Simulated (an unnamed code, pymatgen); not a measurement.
## CrRh₂S₄: diffraction from a script

Aim: the powder lines of CrRh2S4, from the structure by a short script. The structure is made up (other elements in a known structure type) and was relaxed with DFT (PBE) in that symmetry; it need not be stable.

Library: pymatgen 2026.9.24; kinematic powder X-ray diffraction, neutral independent atoms without anomalous dispersion, Lorentz-polarisation factor of an unpolarised beam without monochromator. For the neutron runs: kinematic powder neutron diffraction, constant wavelength, bound coherent scattering lengths of natural elements, Lorentz factor 1/(sin² θ cos θ), nuclear scattering alone.

## Run 1: Cr Kα (mean) X-rays, λ = 2.291 Å

sample.cif:

```cif
data_sample
_cell_length_a 12.28718
_cell_length_b 3.48803
_cell_length_c 6.19742
_cell_angle_alpha 90.0000
_cell_angle_beta 119.4097
_cell_angle_gamma 90.0000
_space_group_name_H-M_alt 'C2/m'
_space_group_IT_number 12
loop_
_space_group_symop_operation_xyz
  'x,y,z'
  '-x,-y,-z'
  '-x,y,-z'
  'x,-y,z'
  'x+1/2,y+1/2,z'
  '-x+1/2,-y+1/2,-z'
  '-x+1/2,y+1/2,-z'
  'x+1/2,-y+1/2,z'
loop_
_atom_site_label
_atom_site_type_symbol
_atom_site_fract_x
_atom_site_fract_y
_atom_site_fract_z
_atom_site_occupancy
  Rh1 Rh 0.26547 0.000000 0.28136 1
  Cr1 Cr 0.000000 0.000000 0.000000 1
  S1 S 0.12902 0.000000 0.44778 1
  S2 S 0.36974 0.000000 0.02938 1
```

File run.py:

```python
from pymatgen.analysis.diffraction.xrd import XRDCalculator
from pymatgen.core import Structure

s = Structure.from_file("sample.cif")
print(s.composition.formula, "|", len(s), "sites | density %.3f g/cm^3" % s.density)
calc = XRDCalculator(wavelength="CrKa")
pat = calc.get_pattern(s, two_theta_range=(5, 80))
print("2theta      d       I   hkl x multiplicity")
for tt, d, i, hkls in zip(pat.x, pat.d_hkls, pat.y, pat.hkls):
    if i >= 1:
        print("%7.3f %7.4f %7.2f  " % (tt, d, i) + " ".join("(" + " ".join(map(str, h["hkl"])) + ")x%d" % h["multiplicity"] for h in hkls))
```

```console
$ python run.py
```

```text
Cr2 Rh4 S8 | 14 sites | density 5.541 g/cm^3
2theta      d       I   hkl x multiplicity
 24.500  5.3988    1.08  (0 0 1)x2
 24.718  5.3519  100.00  (2 0 0)x2
 24.833  5.3276   16.02  (2 0 -1)x2
 40.413  3.3164    2.71  (1 1 0)x4
 43.186  3.1127   14.72  (2 0 1)x2
 43.396  3.0983   33.41  (2 0 -2)x2
 43.791  3.0718    7.73  (4 0 -1)x2
 44.279  3.0396   70.88  (1 1 -1)x4
 50.691  2.6759    8.46  (4 0 0)x2
 50.938  2.6638   41.65  (4 0 -2)x2
 51.189  2.6516   80.09  (1 1 1)x4
 51.545  2.6346    1.58  (3 1 -1)x4
 54.680  2.4942   13.12  (3 1 0)x4
 60.949  2.2587    3.72  (3 1 -2)x4
 68.296  2.0407   21.13  (2 0 2)x2
 68.589  2.0330    1.13  (4 0 1)x2
 69.000  2.0224    1.46  (4 0 -3)x2
 69.250  2.0160   49.34  (3 1 1)x4
 69.486  2.0100   28.98  (6 0 -2)x2
 69.842  2.0011   45.26  (5 1 -1)x4
 71.818  1.9531   11.42  (1 1 2)x4
 72.692  1.9328    3.38  (5 1 -2)x4
 79.068  1.7996    6.42  (0 0 3)x2
 79.899  1.7840    1.89  (6 0 0)x2
```

Time and hardware: 1.6 s on 4 threads of Arm Neoverse V1, on a shared host, peak memory 0.16 GiB.

24 lines are printed; the strongest is 200 at 24.72° (d = 5.352 Å).

## Run 2: neutrons of λ = 2.52 Å

run.py:

```python
from pymatgen.analysis.diffraction.neutron import NDCalculator
from pymatgen.core import Lattice, Structure

s = Structure.from_spacegroup(
    "C2/m", Lattice.from_parameters(12.28718, 3.48803, 6.19742, 90, 119.40968, 90),
    ["Rh", "Cr", "S", "S"],
    [[0.26547, 0, 0.28136],
     [0, 0, 0],
     [0.12902, 0, 0.44778],
     [0.36974, 0, 0.02938]], tol=1e-3)
print(s.composition.formula, "|", len(s), "sites | density %.3f g/cm^3" % s.density)
calc = NDCalculator(wavelength=2.52)
pat = calc.get_pattern(s, two_theta_range=(5, 80))
print("2theta      d       I   hkl x multiplicity")
for tt, d, i, hkls in zip(pat.x, pat.d_hkls, pat.y, pat.hkls):
    if i >= 2:
        print("%7.3f %7.4f %7.2f  " % (tt, d, i) + " ".join("(" + " ".join(map(str, h["hkl"])) + ")x%d" % h["multiplicity"] for h in hkls))
```

```console
$ python run.py
```

```text
Cr2 Rh4 S8 | 14 sites | density 5.541 g/cm^3
2theta      d       I   hkl x multiplicity
 27.234  5.3519   45.48  (2 0 0)x2
 27.361  5.3276   11.67  (2 0 -1)x2
 44.659  3.3164    3.19  (1 1 0)x4
 47.757  3.1127   11.66  (2 0 1)x2
 47.991  3.0983   18.15  (2 0 -2)x2
 48.433  3.0718    6.93  (4 0 -1)x2
 48.980  3.0396   41.76  (1 1 -1)x4
 56.460  2.6638   50.42  (4 0 -2)x2
 56.743  2.6516  100.00  (1 1 1)x4
 60.686  2.4942   15.29  (3 1 0)x4
 67.814  2.2587    5.38  (3 1 -2)x4
 76.259  2.0407   37.51  (2 0 2)x2
 77.364  2.0160   92.73  (3 1 1)x4
 77.637  2.0100   54.51  (6 0 -2)x2
 78.051  2.0011   79.57  (5 1 -1)x4
```

Run time: 1.6 s on 4 threads of Arm Neoverse V1, with other jobs on the host, peak memory 0.16 GiB.

15 lines are printed; the strongest is 111 at 56.74° (d = 2.652 Å).

## Run 3

run.py:

```python
from pymatgen.analysis.diffraction.xrd import XRDCalculator
from pymatgen.core import Structure

s = Structure.from_file("sample.cif")
print(s.composition.formula, "|", len(s), "sites | density %.3f g/cm^3" % s.density)
calc = XRDCalculator(wavelength="CuKa", debye_waller_factors={"Rh": 0.42, "Cr": 0.69, "S": 0.59})
pat = calc.get_pattern(s, two_theta_range=(90, 10))
from math import pi
print("  2theta        Q        d        I  hkl")
for tt, d, i, hkls in zip(pat.x, pat.d_hkls, pat.y, pat.hkls):
    if i >= 1:
        print(f"{tt:8.3f} {2 * pi / d:8.4f} {d:8.4f} {i:8.2f}  " + " ".join("(" + " ".join(map(str, h["hkl"])) + ")x%d" % h["multiplicity"] for h in hkls))
```

```console
$ python run.py
```

```text
Cr2 Rh4 S8 | 14 sites | density 5.541 g/cm^3
ValueError: not enough values to unpack (expected 3, got 0)
```

Run time: 1.6 s on 4 threads of Arm Neoverse V1, with other jobs on the host, peak memory 0.18 GiB.

What went wrong?

The fault: two-theta limits reversed. The range goes low to high. This output isn't the pattern of the compound under the conditions meant.

## Run 4: Cu Kα (mean) X-rays, λ = 1.54184 Å

run.py:

```python
from pymatgen.analysis.diffraction.xrd import XRDCalculator
from pymatgen.io.cif import CifParser

s = CifParser("sample.cif", occupancy_tolerance=1.01).parse_structures(primitive=False)[0]
print(s.composition.formula, "|", len(s), "sites | density %.3f g/cm^3" % s.density)
calc = XRDCalculator(wavelength="CuKa")
pat = calc.get_pattern(s, two_theta_range=(0, 45))
print("two_theta,d_spacing,intensity,reflections")
for tt, d, i, hkls in zip(pat.x, pat.d_hkls, pat.y, pat.hkls):
    if i < 0.5:
        continue
    print(f"{tt:.3f},{d:.4f},{i:.2f}," + " ".join("(" + " ".join(map(str, h["hkl"])) + ")x%d" % h["multiplicity"] for h in hkls))
```

```console
$ python run.py
```

```text
Cr2 Rh4 S8 | 14 sites | density 5.541 g/cm^3
two_theta,d_spacing,intensity,reflections
16.419,5.3988,1.08,(0 0 1)x2
16.564,5.3519,100.00,(2 0 0)x2
16.640,5.3276,16.03,(2 0 -1)x2
26.884,3.3164,2.86,(1 1 0)x4
28.680,3.1127,15.73,(2 0 1)x2
28.815,3.0983,35.73,(2 0 -2)x2
29.070,3.0718,8.28,(4 0 -1)x2
29.384,3.0396,76.07,(1 1 -1)x4
33.488,2.6759,9.31,(4 0 0)x2
33.645,2.6638,45.87,(4 0 -2)x2
33.804,2.6516,88.29,(1 1 1)x4
34.029,2.6346,1.75,(3 1 -1)x4
36.009,2.4942,14.64,(3 1 0)x4
39.718,2.2694,0.56,(1 1 -2)x4
39.914,2.2587,4.23,(3 1 -2)x4
44.392,2.0407,24.18,(2 0 2)x2
44.568,2.0330,1.29,(4 0 1)x2
44.815,2.0224,1.67,(4 0 -3)x2
44.965,2.0160,56.45,(3 1 1)x4
```

Time and hardware: 1.6 s on 4 threads of Arm Neoverse V1, with other jobs on the host, peak memory 0.18 GiB.

19 lines are printed; the strongest is 200 at 16.56° (d = 5.352 Å).

**Reading.** The cell of run 1 is monoclinic, C2/m. All indices obey h+k=2n, so the lattice is C-centred (C). The space group sets no further condition on zones or rows. Absences alone leave C2, Cm and C2/m; intensities must choose among them.

[Logs are printed without paths, hosts, clocks, repeated set-up lines and the standing remarks that a program may print on its own settings, such as how far it seeks lower states.]

[A formula made up here can match a known compound.]
